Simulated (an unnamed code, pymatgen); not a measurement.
# Powder indexing, worked

A single-phase powder gives the lines below with Mo Kα (mean) X-rays, λ = 0.71073 Å. Its formula is NaHCl2.

Calculated pattern (pymatgen): kinematic powder X-ray diffraction, neutral independent atoms without anomalous dispersion, Lorentz-polarisation factor of an unpolarised beam without monochromator, no thermal factor. In this Laue class inequivalent planes fall at the same angle; a line is named by one strong member, which may differ between radiations. Listed are lines of intensity 1 or more between 0° and 40°, the first 28.

| 2θ (°) | d (Å) | I |
| --- | --- | --- |
| 6.877 | 5.9246 | 26.8 |
| 11.109 | 3.6715 | 52.3 |
| 11.801 | 3.4569 | 96.1 |
| 13.780 | 2.9623 | 12.5 |
| 14.241 | 2.8669 | 4.7 |
| 15.830 | 2.5807 | 100.0 |
| 18.882 | 2.1665 | 69.7 |
| 19.458 | 2.1029 | 40.0 |
| 20.117 | 2.0347 | 10.9 |
| 21.959 | 1.8658 | 5.9 |
| 22.324 | 1.8357 | 14.8 |
| 23.450 | 1.7487 | 13.8 |
| 24.734 | 1.6593 | 25.2 |
| 25.563 | 1.6063 | 16.6 |
| 27.243 | 1.5090 | 13.7 |
| 27.708 | 1.4841 | 4.2 |
| 27.764 | 1.4812 | 6.1 |
| 29.116 | 1.4138 | 4.7 |
| 29.397 | 1.4006 | 11.7 |
| 31.301 | 1.3173 | 23.1 |
| 31.973 | 1.2903 | 7.8 |
| 33.011 | 1.2508 | 11.0 |
| 33.357 | 1.2382 | 13.8 |
| 33.746 | 1.2244 | 2.4 |
| 33.760 | 1.2238 | 1.9 |
| 33.792 | 1.2227 | 18.7 |
| 34.375 | 1.2026 | 1.2 |
| 35.925 | 1.1523 | 4.0 |

**Task.** Index the lines, give the cell and say what the absences tell of the space group.

The lines index on hexagonal axes, where 1/d² = 4(h² + hk + k²)/(3a²) + l²/c². Least squares over the listed lines gives 4/(3a²) = 0.071020 and 1/c² = 0.003165 Å⁻².

| 2θ (°) | 1/d² obs | hkl | 1/d² calc |
| --- | --- | --- | --- |
| 6.877 | 0.02849 | 003 | 0.02849 |
| 11.109 | 0.07419 | 101 | 0.07419 |
| 11.801 | 0.08368 | 012 | 0.08368 |
| 13.780 | 0.11396 | 006 | 0.11396 |
| 14.241 | 0.12167 | 104 | 0.12167 |
| 15.830 | 0.15016 | 015 | 0.15016 |
| 18.882 | 0.21306 | 110 | 0.21306 |
| 19.458 | 0.22613 | 107 | 0.22613 |
| 20.117 | 0.24155 | 113 | 0.24155 |
| 21.959 | 0.28724 | 021 | 0.28725 |
| 22.324 | 0.29675 | 202 | 0.29674 |
| 23.450 | 0.32701 | 116 | 0.32702 |
| 24.734 | 0.36323 | 205 | 0.36322 |
| 25.563 | 0.38757 | 1 0 10 | 0.38757 |

(The table shows the first 14 lines; the rest index alike.) Cell: a = 4.3329 Å, c = 17.7738 Å; volume 289.0 Å³.

All indices obey -h+k+l=3n, so the lattice is rhombohedrally centred (R). The space group sets no further condition on zones or rows. Absences alone leave R3, R-3, R32, R3m and R-3m; intensities must choose among them.

In the model, 3 formula units of NaHCl2 fill the cell, 24.1 Å³ a site, density 1.64 g/cm³.

The pattern was computed from this structure, NaHCl₂, R-3m (no. 166):

```
site  atom    x    y       z
  6c    Cl  2/3  1/3  0.9211
  3a    Na    0    0       0
  3b     H  2/3  1/3     5/6
```

A made-up structure: cell and coordinates come from a PBE relaxation of a made-up starting structure.

What the underlying runs cost (NaHCl2), all on 4 threads of Intel Xeon Platinum 8488C (Sapphire Rapids), shared host:

| program | run | level | atoms | k-mesh | cutoff | wall time |
| --- | --- | --- | --- | --- | --- | --- |
| pymatgen | X-ray powder pattern | – | – | – | – | 1.7 s |
| unnamed code | cell relaxation | PBE | 4 | 8×8×8 | 420 eV | 4.8 s |

[Logs are printed without paths, hosts, clocks, repeated set-up lines and the standing remarks that a program may print on its own settings, such as how far it seeks lower states.]

[A formula made up here can match a known compound.]
